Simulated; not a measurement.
Entries from a set of simulations; values are calculated unless marked as measured.

```xyz
9
Lattice="7.780 0.000 0.000 0.000 2.751 0.000 0.000 0.000 22.501" Properties=species:S:1:pos:R:3 subject="Simulated STM of Pd(110)-(1x2) missing row" method="plane-wave DFT, PBE, built-in PAW; Tersoff-Hamann images (and 3 further levels or steps)" program="unnamed code" settings_of_one_run="cutoff 420 eV, 8×22×1 k-mesh, Fermi-Dirac occupations, smearing width 0.05 eV, surface Pd(110)-(1x2) missing row, biases (-0.05, -0.4, -1.2, 0.05, 0.4, 1.2) V, heights (3, 4.5) Å, PAW set soft 2" cost="6 runs, 19 min in all on 4 threads of Arm Neoverse V1, shared host (the runs of this entry)" notes="The program’s warnings: published levels not confirmed and xc potential rough in thin density. Windows of 0.1 eV or less hold few states of the mesh, so their images are sensitive to sampling. The in-plane cell was held at the value typed in, not relaxed. Spin-orbit coupling is left out, which matters for the bands of elements this heavy." work_function="4.97 eV" filled_states_sample_bias_minus_0p05_v_setpoint_the_mean_density_at_3_a="corrugation 1.5 Å, highest over Pd" filled_states_sample_bias_minus_0p05_v_setpoint_the_mean_density_at_4p5_a="corrugation 1.2 Å, highest over Pd" filled_states_sample_bias_minus_0p4_v_setpoint_the_mean_density_at_3_a="corrugation 1.5 Å, highest over Pd" filled_states_sample_bias_minus_0p4_v_setpoint_the_mean_density_at_4p5_a="corrugation 1.2 Å, highest over Pd" filled_states_sample_bias_minus_1p2_v_setpoint_the_mean_density_at_3_a="corrugation 1.4 Å, highest over Pd" filled_states_sample_bias_minus_1p2_v_setpoint_the_mean_density_at_4p5_a="corrugation 1.0 Å, highest over Pd" empty_states_sample_bias_plus_0p05_v_setpoint_the_mean_density_at_3_a="corrugation 1.7 Å, highest over Pd" empty_states_sample_bias_plus_0p05_v_setpoint_the_mean_density_at_4p5_a="corrugation 1.4 Å, highest over Pd" empty_states_sample_bias_plus_0p4_v_setpoint_the_mean_density_at_3_a="corrugation 1.6 Å, highest over Pd" empty_states_sample_bias_plus_0p4_v_setpoint_the_mean_density_at_4p5_a="corrugation 1.3 Å, highest over Pd" empty_states_sample_bias_plus_1p2_v_setpoint_the_mean_density_at_3_a="corrugation 1.7 Å, highest over Pd" empty_states_sample_bias_plus_1p2_v_setpoint_the_mean_density_at_4p5_a="corrugation 1.2 Å, highest over Pd"
Pd    0.000    0.000    8.500
Pd    3.890    0.000    8.500
Pd    1.945    1.375    9.875
Pd    5.835    1.375    9.875
Pd    0.000    0.000   11.261
Pd    3.890    0.000   11.339
Pd    1.993    1.375   12.724
Pd    5.787    1.375   12.724
Pd    0.000    0.000   13.974
```

[Logs are printed without paths, hosts, clocks, repeated set-up lines and the standing remarks that a program may print on its own settings, such as how far it seeks lower states.]

[Hosts, paths, dates, database ids (printed as entryN), source tags and the programs' standing remarks are cut or masked in the printed files.]
